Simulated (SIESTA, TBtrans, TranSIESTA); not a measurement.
# Transport through Pd(111) with the stacking steps - + - + -

Aim: how much does the transmission of Pd(111) with the stacking steps - + - + - hang on the level of theory, and what does each level cost? The current runs along the third cell vector; the first and last atoms are layers of the leads.

Calculated with SIESTA 5.4.2, TranSIESTA 5.4.2 and TBtrans 5.4.2; PBE, numerical atomic orbitals (DZP), PseudoDojo norm-conserving files converted to PSML; other levels are named step by step, in the first sound run; inputs show where later runs differ.

Most raw output is cut from this account.

In doubt: a PseudoDojo file used here is known to give poor structures and forces, which bears on pressures, cells, forces and phonons.

### Step 1. The structure

The cell holds 18 atoms: 18 Pd. Its edges and angles: a = 2.786 Å, b = 2.786 Å, c = 40.946 Å, α = 90.0°, β = 90.0°, γ = 60.0°. Regions: left electrode layer, 3 atoms (3 Pd); scattering region, 12 atoms (12 Pd); right electrode layer, 3 atoms (3 Pd). The structure's axis is c.

As a file:

```xyz
18
Lattice="2.7860 0.0000 0.0000 1.3930 2.4127 0.0000 0.0000 0.0000 40.9457" Properties=species:S:1:pos:R:3 pbc="T T T"
Pd    0.0000    0.0000    1.1374
Pd    1.3930    0.8042    3.4121
Pd    2.7860    1.6085    5.6869
Pd    0.0000    0.0000    7.9617
Pd    1.3930    0.8042   10.2364
Pd    2.7860    1.6085   12.5112
Pd    1.3930    0.8042   14.7859
Pd    2.7860    1.6085   17.0607
Pd    1.3930    0.8042   19.3355
Pd    2.7860    1.6085   21.6102
Pd    1.3930    0.8042   23.8850
Pd    2.7860    1.6085   26.1597
Pd    0.0000    0.0000   28.4345
Pd    1.3930    0.8042   30.7093
Pd    2.7860    1.6085   32.9840
Pd    0.0000    0.0000   35.2588
Pd    1.3930    0.8042   37.5335
Pd    2.7860    1.6085   39.8083
```

### Step 2. The electrode

First the electrode alone: a periodic run of one principal layer, saved for the self-energies. Its Fermi level is the reference for all that follows.

The input, ELEC.fdf:

```
SystemLabel ELEC
NumberOfAtoms 3
NumberOfSpecies 1
%block ChemicalSpeciesLabel
  1 46 Pd
%endblock ChemicalSpeciesLabel
LatticeConstant 1.0 Ang
%block LatticeVectors
  2.786001 0.000000 0.000000
  1.393000 2.412747 0.000000
  0.000000 0.000000 6.824280
%endblock LatticeVectors
AtomicCoordinatesFormat Ang
%block AtomicCoordinatesAndAtomicSpecies
  0.000000 0.000000 1.137380 1
  1.393000 0.804249 3.412140 1
  2.786001 1.608498 5.686900 1
%endblock AtomicCoordinatesAndAtomicSpecies
XC.Functional GGA
XC.Authors PBE
PAO.BasisSize DZP
PAO.EnergyShift 0.01 Ry
PAO.SplitNorm 0.15
Mesh.Cutoff 300 Ry
ElectronicTemperature 300 K
Spin non-polarized
MaxSCFIterations 200
SCF.MustConverge true
SCF.DM.Tolerance 0.0001
SCF.H.Tolerance 0.001 eV
SCF.Mixer.Method Pulay
SCF.Mixer.Weight 0.05
SCF.Mixer.History 10
WriteMullikenPop 1
%block kgrid.MonkhorstPack
  10 0 0 0.0
  0 10 0 0.0
  0 0 14 0.0
%endblock kgrid.MonkhorstPack
Diag.ParallelOverK true
TS.HS.Save true
TS.DE.Save true
```

Started as:

```bash
OMP_NUM_THREADS=1 mpirun -n 4 siesta ELEC.fdf > dzp.lead.out
```

It took 9.6 s on 4 MPI ranks of Arm Neoverse V2, shared host; peak memory 0.68 GiB.

Numbers from this step:

| Property | Result |
| --- | --- |
| free energy | -11057.6030 eV |
| Fermi energy | -5.537 eV |
| orbitals | 57 |
| largest coupling past the next principal layer | 0 eV |

SIESTA lists orbital radii in bohr. The longest on the lead's atoms, 7.50 bohr, is 3.97 Å, so two such orbitals overlap up to 7.94 Å; the nearest atoms of layers two apart are 9.24 Å apart. The projectors of the pseudopotentials let the Hamiltonian reach a little farther than the overlap.

The open system couples each principal layer to its neighbours alone. The stored Hamiltonian has no element past the next layer.

### Step 3. Self-consistent junction, 0 V, case PBE, DZP

This step: PBE, numerical atomic orbitals (DZP), PseudoDojo norm-conserving files converted to PSML; open system by non-equilibrium Green functions (TranSIESTA 5.4.2).

Now the junction itself. A periodic cycle gives a start, then the density is found from Green functions with open boundaries, summed on a complex contour that starts below the deepest valence shell.

The input, DEV.fdf:

```
SystemLabel DEV
NumberOfAtoms 18
NumberOfSpecies 1
%block ChemicalSpeciesLabel
  1 46 Pd
%endblock ChemicalSpeciesLabel
LatticeConstant 1.0 Ang
%block LatticeVectors
  2.786001 0.000000 0.000000
  1.393000 2.412747 0.000000
  0.000000 0.000000 40.945681
%endblock LatticeVectors
AtomicCoordinatesFormat Ang
%block AtomicCoordinatesAndAtomicSpecies
  0.000000 0.000000 1.137380 1
  1.393000 0.804249 3.412140 1
  2.786001 1.608498 5.686900 1
  0.000000 0.000000 7.961660 1
  1.393000 0.804249 10.236420 1
  2.786001 1.608498 12.511180 1
  1.393000 0.804249 14.785940 1
  2.786001 1.608498 17.060700 1
  1.393000 0.804249 19.335461 1
  2.786001 1.608498 21.610221 1
  1.393000 0.804249 23.884981 1
  2.786001 1.608498 26.159741 1
  0.000000 0.000000 28.434501 1
  1.393000 0.804249 30.709261 1
  2.786001 1.608498 32.984021 1
  0.000000 0.000000 35.258781 1
  1.393000 0.804249 37.533541 1
  2.786001 1.608498 39.808301 1
%endblock AtomicCoordinatesAndAtomicSpecies
XC.Functional GGA
XC.Authors PBE
PAO.BasisSize DZP
PAO.EnergyShift 0.01 Ry
PAO.SplitNorm 0.15
Mesh.Cutoff 300 Ry
ElectronicTemperature 300 K
Spin non-polarized
MaxSCFIterations 200
SCF.MustConverge true
SCF.DM.Tolerance 0.002
SCF.H.Tolerance 0.03 eV
TS.SCF.DM.Tolerance 0.0001
TS.SCF.H.Tolerance 2.205e-04 Ry
SCF.Mixer.Method Pulay
SCF.Mixer.Weight 0.05
SCF.Mixer.History 10
WriteMullikenPop 1
%block kgrid.MonkhorstPack
  10 0 0 0.0
  0 10 0 0.0
  0 0 2 0.0
%endblock kgrid.MonkhorstPack
%block TS.Elecs
  Left
  Right
%endblock TS.Elecs
%block TS.Elec.Left
  HS ELEC.TSHS
  DM-init bulk
  chemical-potential Left
  semi-inf-direction -A3
  electrode-position 1
  bulk true
  Eta 0.0001 eV
  Out-of-core true
  tbt.Out-of-core false
%endblock TS.Elec.Left
%block TS.Elec.Right
  HS ELEC.TSHS
  DM-init bulk
  chemical-potential Right
  semi-inf-direction +A3
  electrode-position end -1
  bulk true
  Eta 0.0001 eV
  Out-of-core true
  tbt.Out-of-core false
%endblock TS.Elec.Right
%block TS.ChemPots
  Left
  Right
%endblock TS.ChemPots
%block TS.ChemPot.Left
  mu V/2
  contour.eq
    begin
      C-Left
      T-Left
    end
%endblock TS.ChemPot.Left
%block TS.Contour.C-Left
  part circle
  from -110.0 eV + V/2 to -10 kT + V/2
  points 40
  method g-legendre
%endblock TS.Contour.C-Left
%block TS.Contour.T-Left
  part tail
  from prev to inf
  points 10
  method g-fermi
%endblock TS.Contour.T-Left
%block TS.ChemPot.Right
  mu -V/2
  contour.eq
    begin
      C-Right
      T-Right
    end
%endblock TS.ChemPot.Right
%block TS.Contour.C-Right
  part circle
  from -110.0 eV - V/2 to -10 kT - V/2
  points 40
  method g-legendre
%endblock TS.Contour.C-Right
%block TS.Contour.T-Right
  part tail
  from prev to inf
  points 10
  method g-fermi
%endblock TS.Contour.T-Right
TS.Elecs.Neglect.Principal true
TS.Contours.Eq.Pole 2.5 eV
%block TS.Contours.nEq
  neq
%endblock TS.Contours.nEq
%block TS.Contour.nEq.neq
  part line
  from -|V|/2 - 5 kT to |V|/2 + 5 kT
  delta 0.02 eV
  method mid-rule
%endblock TS.Contour.nEq.neq
Diag.ParallelOverK true
SaveElectrostaticPotential true
DM.UseSaveDM true
SolutionMethod transiesta
TS.Voltage 0 eV
TS.SCF.dQ.Converge false
TS.Contours.nEq.Eta 0.005 eV
```

Started as:

```bash
OMP_NUM_THREADS=1 mpirun -n 4 siesta DEV.fdf > dzp.scf0.out
```

It took 7.7 min on 4 MPI ranks; peak memory 1.1 GiB.

Numbers from this step:

```
orbitals                         : 342
excess charge of the open region : 5.89e-4 e
```

The open region is not held to a fixed charge; it ends 5.9e-4 electron over neutrality, which is small.

### Step 4. Transmission at zero bias, case PBE, DZP

This step: PBE, numerical atomic orbitals (DZP), PseudoDojo norm-conserving files converted to PSML; open system by non-equilibrium Green functions (TBtrans 5.4.2).

With the Hamiltonian fixed, the transmission follows on an energy grid along the real axis; no further self-consistency is needed.

The input, TBT.fdf:

```
TS.Voltage 0 eV
%block TBT.k
  18 0 0 0.0
  0 18 0 0.0
  0 0 1 0.0
%endblock TBT.k
%block TBT.Contour.line
  from -1.02 eV to 1.02 eV
  delta 0.04 eV
  method mid-rule
%endblock TBT.Contour.line
TBT.T.Bulk true
TBT.DOS.Gf true
TBT.T.Eig 0
TBT.Elecs.Eta 0.0001 eV
%include DEV.fdf
```

Started as:

```bash
OMP_NUM_THREADS=1 mpirun -n 4 tbtrans TBT.fdf > dzp.tbt0.out
```

It took 56 s on 4 MPI ranks; peak memory 0.22 GiB.

This step gave:

| Item | Value |
| --- | --- |
| transmission at the Fermi level | 0.8449 |
| open channels of the lead | 1.390 |
| conductance | 0.8435 G₀ |
| conductance per area | 9.72e14 S/m² |
| thermopower | 19.42 μV/K |

One spin. Transmission against energy, zero at the Fermi level:

```csv
energy (eV),transmission
-1.000,1.30
-0.920,1.28
-0.800,1.32
-0.720,1.43
-0.600,1.35
-0.520,1.32
-0.440,1.46
-0.320,1.32
-0.240,1.29
-0.160,1.25
-0.040,0.928
0.000,0.845
0.040,0.761
0.160,0.497
0.240,0.402
0.320,0.397
0.440,0.469
0.520,0.508
0.600,0.509
0.720,0.518
0.800,0.518
0.920,0.520
1.000,0.522
```

At the mean Fermi level; k in fractions of b1, b2. Transmission by k, the first 40 of 164 rows:

```csv
k1,k2,weight,t
-0.4444,4.30e-17,0.006173,1.314
-0.3889,1.05e-17,0.006173,1.412
-0.3333,1.33e-17,0.006173,1.838
-0.2778,-1.48e-18,0.006173,1.525
-0.2222,2.15e-17,0.006173,1.073
-0.1667,6.67e-18,0.006173,1
-0.1111,1.08e-17,0.006173,0.9951
-0.05556,5.38e-18,0.006173,0.9942
0,0,0.003086,0.9999
0.5,1.16e-19,0.003086,0.352
-0.4444,0.05556,0.006173,0.8586
-0.3889,0.05556,0.006173,0.4577
-0.3333,0.05556,0.006173,0.6111
-0.2778,0.05556,0.006173,1.214
-0.2222,0.05556,0.006173,0.9716
-0.1667,0.05556,0.006173,0.9672
-0.1111,0.05556,0.006173,0.9842
-0.05556,0.05556,0.006173,0.9988
0,0.05556,0.006173,0.9942
0.05556,0.05556,0.006173,0.9942
0.1111,0.05556,0.006173,0.9988
0.1667,0.05556,0.006173,0.9842
0.2222,0.05556,0.006173,0.9672
0.2778,0.05556,0.006173,0.9713
0.3333,0.05556,0.006173,1.213
0.3889,0.05556,0.006173,0.6111
0.4444,0.05556,0.006173,0.4564
0.5,0.05556,0.006173,0.8575
-0.4444,0.1111,0.006173,0.04632
-0.3889,0.1111,0.006173,0.5785
-0.3333,0.1111,0.006173,0.9918
-0.2778,0.1111,0.006173,0.1367
-0.2222,0.1111,0.006173,0.8738
-0.1667,0.1111,0.006173,0.9521
-0.1111,0.1111,0.006173,0.945
-0.05556,0.1111,0.006173,0.9842
0,0.1111,0.006173,0.9951
0.05556,0.1111,0.006173,0.9988
0.1111,0.1111,0.006173,0.9951
0.1667,0.1111,0.006173,0.9842
```

Mulliken DOS an atom, one spin over height of the atomic layer and energy from the Fermi level.

Ten even steps from '0' (0.07 states/eV) to '9' (1.99 states/eV), each cell a mean:
```
000000000000
000000000000
000000000000
000000000000
000000000000
000000000000
000000000000
000000000000
100000000111
332122123333
556777765444
778999887767
777788777778
666666666666
555666655545
444544544444
334433443333
444433444344
544433444544
333322333334
333222233333
433333333333
```
Columns: height of the atomic layer (Å) from 7.96 to 33.0; rows upwards: energy from the Fermi level (eV) from -1 to 1.

One spin. Table of open channels of the lead by energy, zero at the Fermi level:

```csv
energy (eV),open channels of the lead
-1.000,1.87
-0.920,1.76
-0.800,1.79
-0.720,1.91
-0.600,1.87
-0.520,1.74
-0.440,1.89
-0.320,1.91
-0.240,2.02
-0.160,2.03
-0.040,1.58
0.000,1.39
0.040,1.15
0.160,0.872
0.240,0.614
0.320,0.484
0.440,0.521
0.520,0.521
0.600,0.521
0.720,0.521
0.800,0.577
0.920,0.577
1.000,0.577
```

One spin; device region. The density of states, device by energy, zero at the Fermi level; read off at these points:

```csv
energy (eV),"density of states, device (states/eV)"
-1.000,10.1
-0.960,8.27
-0.880,8.28
-0.840,8.75
-0.800,8.35
-0.720,11.0
-0.680,11.1
-0.640,11.3
-0.560,9.79
-0.520,9.19
-0.440,11.1
-0.400,12.0
-0.360,13.5
-0.280,14.2
-0.240,15.2
-0.200,17.5
-0.120,19.1
-0.080,25.5
-0.040,15.6
0.000,18.3
0.040,15.7
0.080,12.2
0.120,8.22
0.200,3.59
0.240,2.66
0.280,1.17
0.360,2.30
0.400,1.82
0.440,2.04
0.520,2.49
0.560,1.58
0.640,1.16
0.680,1.07
0.720,1.01
0.800,1.01
0.840,1.02
0.880,1.02
0.960,0.984
1.000,0.955
```

The conductance is 0.843 G0. By hand: With G0 = 2e²/h = 77.48 µS, G = 0.843 × 77.48 µS = 65.4 µS, a resistance of 15.3 kΩ a cell. Mott's formula S = −(π²k²T/3e) d ln T/dE has the factor 7.33 µV/K × eV at 300 K; T(−0.05 eV) = 0.9578 and T(+0.05 eV) = 0.7320 give a slope of -2.69 per eV and S ≈ 19.7 µV/K, against 19.4 from the full integral. Per area that is a resistance of 0.00103 Ω µm², or 0.401 fΩ m² once the contact resistance of the lead's 1.383 channels (thermal mean) is taken off.

### Step 5. Self-consistent junction, 0 V, case basis DZ

This step: PBE, numerical atomic orbitals (DZ), PseudoDojo norm-conserving files converted to PSML; open system by non-equilibrium Green functions (TranSIESTA 5.4.2).

Changed here: basis DZ. A smaller basis is cheaper as a rule and a larger one more complete; the conductance shows what that is worth. The electrode was run again at this level first.

DEV.fdf, as its differences from that of step 3:

```diff
@@ -35,3 +35,3 @@
 XC.Authors PBE
-PAO.BasisSize DZP
+PAO.BasisSize DZ
 PAO.EnergyShift 0.01 Ry
```

Started as:

```bash
OMP_NUM_THREADS=1 mpirun -n 4 siesta DEV.fdf > dz.scf0.out
```

The job ended after 2.6 min (4 MPI ranks; peak memory 0.86 GiB).

The open region is not held to a fixed charge; it ends 3.2e-4 electron over neutrality, which is small.

### Step 6. Transmission at zero bias, case basis DZ

This step: PBE, numerical atomic orbitals (DZ), PseudoDojo norm-conserving files converted to PSML; open system by non-equilibrium Green functions (TBtrans 5.4.2).

TBT.fdf is that of step 4.

Started as:

```bash
OMP_NUM_THREADS=1 mpirun -n 4 tbtrans TBT.fdf > dz.tbt0.out
```

Wall time 33 s (4 MPI ranks); peak memory 0.18 GiB.

One spin. Table of transmission by energy, zero at the Fermi level:

```csv
energy (eV),transmission
-1.000,1.45
-0.960,1.42
-0.880,1.36
-0.840,1.35
-0.800,1.45
-0.720,1.53
-0.680,1.51
-0.640,1.42
-0.560,1.41
-0.520,1.42
-0.440,1.49
-0.400,1.49
-0.360,1.45
-0.280,1.41
-0.240,1.33
-0.200,1.37
-0.120,1.02
-0.080,1.04
-0.040,0.903
0.000,0.845
0.040,0.762
0.080,0.652
0.120,0.554
0.200,0.415
0.240,0.397
0.280,0.394
0.360,0.437
0.400,0.479
0.440,0.460
0.520,0.490
0.560,0.497
0.640,0.514
0.680,0.519
0.720,0.521
0.800,0.520
0.840,0.519
0.880,0.519
0.960,0.520
1.000,0.520
```

The conductance is 0.837 G0, 0.74 % under that of the case PBE, DZP. Per area that is a resistance of 0.00104 Ω µm², or 0.411 fΩ m² once the contact resistance of the lead's 1.388 channels (thermal mean) is taken off.

### Step 7. Self-consistent junction, 0 V, case energy shift 0.02 Ry

This step: PBE, numerical atomic orbitals (DZP), PseudoDojo norm-conserving files converted to PSML; open system by non-equilibrium Green functions (TranSIESTA 5.4.2).

Changed here: energy shift 0.02 Ry. The energy shift sets how far the orbitals reach: a smaller one gives longer tails, which matter for tunnelling. The electrode was run again at this level first.

DEV.fdf, as its differences from that of step 5:

```diff
@@ -35,4 +35,4 @@
 XC.Authors PBE
-PAO.BasisSize DZ
-PAO.EnergyShift 0.01 Ry
+PAO.BasisSize DZP
+PAO.EnergyShift 0.02 Ry
 PAO.SplitNorm 0.15
```

Started as:

```bash
OMP_NUM_THREADS=1 mpirun -n 4 siesta DEV.fdf > short.scf0.out
```

The job ended after 7.5 min (4 MPI ranks; peak memory 0.97 GiB).

The open region is not held to a fixed charge; it ends 6.1e-4 electron over neutrality, which is small.

### Step 8. Transmission at zero bias, case energy shift 0.02 Ry

This step: PBE, numerical atomic orbitals (DZP), PseudoDojo norm-conserving files converted to PSML; open system by non-equilibrium Green functions (TBtrans 5.4.2).

TBT.fdf is that of step 6.

Started as:

```bash
OMP_NUM_THREADS=1 mpirun -n 4 tbtrans TBT.fdf > short.tbt0.out
```

The job ended after 53 s (4 MPI ranks; peak memory 0.19 GiB).

One spin. Table of transmission by energy, zero at the Fermi level:

```csv
energy (eV),transmission
-1.000,1.30
-0.960,1.25
-0.880,1.24
-0.840,1.27
-0.800,1.31
-0.720,1.40
-0.680,1.42
-0.640,1.28
-0.560,1.30
-0.520,1.31
-0.440,1.43
-0.400,1.44
-0.360,1.38
-0.280,1.38
-0.240,1.33
-0.200,1.36
-0.120,1.06
-0.080,1.07
-0.040,0.938
0.000,0.822
0.040,0.753
0.080,0.647
0.120,0.598
0.200,0.425
0.240,0.402
0.280,0.397
0.360,0.435
0.400,0.479
0.440,0.471
0.520,0.498
0.560,0.506
0.640,0.516
0.680,0.518
0.720,0.518
0.800,0.519
0.840,0.519
0.880,0.521
0.960,0.523
1.000,0.524
```

The conductance is 0.839 G0, 0.58 % under that of the case PBE, DZP. Per area that is a resistance of 0.00103 Ω µm², or 0.415 fΩ m² once the contact resistance of the lead's 1.399 channels (thermal mean) is taken off.

### Step 9. Self-consistent junction, 0 V, case basis TZP

This step: PBE, numerical atomic orbitals (TZP), PseudoDojo norm-conserving files converted to PSML; open system by non-equilibrium Green functions (TranSIESTA 5.4.2).

Changed here: basis TZP. A smaller basis is cheaper as a rule and a larger one more complete; the conductance shows what that is worth. The electrode was run again at this level first.

DEV.fdf, as its differences from that of step 7:

```diff
@@ -35,4 +35,4 @@
 XC.Authors PBE
-PAO.BasisSize DZP
-PAO.EnergyShift 0.02 Ry
+PAO.BasisSize TZP
+PAO.EnergyShift 0.01 Ry
 PAO.SplitNorm 0.15
```

Started as:

```bash
OMP_NUM_THREADS=1 mpirun -n 4 siesta DEV.fdf > tzp.scf0.out
```

The job ended after 12 min (4 MPI ranks; peak memory 1.2 GiB).

The open region is not held to a fixed charge; it ends 3.5e-4 electron over neutrality, which is small.

### Step 10. T(E) at 0 V, case basis TZP

This step: PBE, numerical atomic orbitals (TZP), PseudoDojo norm-conserving files converted to PSML; open system by non-equilibrium Green functions (TBtrans 5.4.2).

TBT.fdf is that of step 8.

Started as:

```bash
OMP_NUM_THREADS=1 mpirun -n 4 tbtrans TBT.fdf > tzp.tbt0.out
```

Elapsed: 1.9 min, on 4 MPI ranks; peak memory 0.22 GiB.

One spin. Transmission against energy, zero at the Fermi level:

```csv
energy (eV),transmission
-1.000,1.29
-0.960,1.26
-0.880,1.24
-0.840,1.26
-0.800,1.32
-0.720,1.42
-0.680,1.38
-0.640,1.23
-0.560,1.29
-0.520,1.32
-0.440,1.45
-0.400,1.44
-0.360,1.41
-0.280,1.36
-0.240,1.30
-0.200,1.32
-0.120,1.05
-0.080,1.05
-0.040,0.929
0.000,0.844
0.040,0.758
0.080,0.649
0.120,0.594
0.200,0.424
0.240,0.402
0.280,0.396
0.360,0.418
0.400,0.456
0.440,0.465
0.520,0.504
0.560,0.502
0.640,0.515
0.680,0.518
0.720,0.518
0.800,0.518
0.840,0.519
0.880,0.519
0.960,0.521
1.000,0.522
```

The conductance is 0.843 G0, within 0.5 % of that of the case PBE, DZP. Per area that is a resistance of 0.00103 Ω µm², or 0.402 fΩ m² once the contact resistance of the lead's 1.383 channels (thermal mean) is taken off.

### Step 11. The junction at zero bias, case basis SZP

This step: PBE, numerical atomic orbitals (SZP), PseudoDojo norm-conserving files converted to PSML; open system by non-equilibrium Green functions (TranSIESTA 5.4.2).

Changed here: basis SZP. A smaller basis is cheaper as a rule and a larger one more complete; the conductance shows what that is worth. The electrode was run again at this level first.

DEV.fdf, as its differences from that of step 9:

```diff
@@ -35,3 +35,3 @@
 XC.Authors PBE
-PAO.BasisSize TZP
+PAO.BasisSize SZP
 PAO.EnergyShift 0.01 Ry
```

Started as:

```bash
OMP_NUM_THREADS=1 mpirun -n 4 siesta DEV.fdf > szp.scf0.out
```

It took 2.6 min on 4 MPI ranks; peak memory 0.94 GiB.

The open region is not held to a fixed charge; it ends 1.5e-4 electron over neutrality, which is small.

### Step 12. Transmission at zero bias, case basis SZP

This step: PBE, numerical atomic orbitals (SZP), PseudoDojo norm-conserving files converted to PSML; open system by non-equilibrium Green functions (TBtrans 5.4.2).

TBT.fdf is that of step 10.

Started as:

```bash
OMP_NUM_THREADS=1 mpirun -n 4 tbtrans TBT.fdf > szp.tbt0.out
```

It took 22 s on 4 MPI ranks; peak memory 0.2 GiB.

One spin. Transmission against energy, zero at the Fermi level:

```csv
energy (eV),transmission
-1.000,1.42
-0.960,1.34
-0.880,1.32
-0.840,1.27
-0.800,1.28
-0.720,1.44
-0.680,1.47
-0.640,1.36
-0.560,1.32
-0.520,1.33
-0.440,1.41
-0.400,1.40
-0.360,1.41
-0.280,1.32
-0.240,1.25
-0.200,1.28
-0.120,1.02
-0.080,1.00
-0.040,0.909
0.000,0.789
0.040,0.752
0.080,0.582
0.120,0.559
0.200,0.406
0.240,0.394
0.280,0.394
0.360,0.394
0.400,0.395
0.440,0.399
0.520,0.456
0.560,0.467
0.640,0.499
0.680,0.499
0.720,0.507
0.800,0.517
0.840,0.520
0.880,0.521
0.960,0.520
1.000,0.520
```

The conductance is 0.808 G0, 4.3 % under that of the case PBE, DZP. Per area that is a resistance of 0.00107 Ω µm², or 0.433 fΩ m² once the contact resistance of the lead's 1.354 channels (thermal mean) is taken off.

(Continued in part 2 of 2.)

[Logs are printed without paths, hosts, clocks, repeated set-up lines and the standing remarks that a program may print on its own settings, such as how far it seeks lower states.]

[Hosts, paths, dates, database ids (printed as entryN), source tags and the programs' standing remarks are cut or masked in the printed files.]
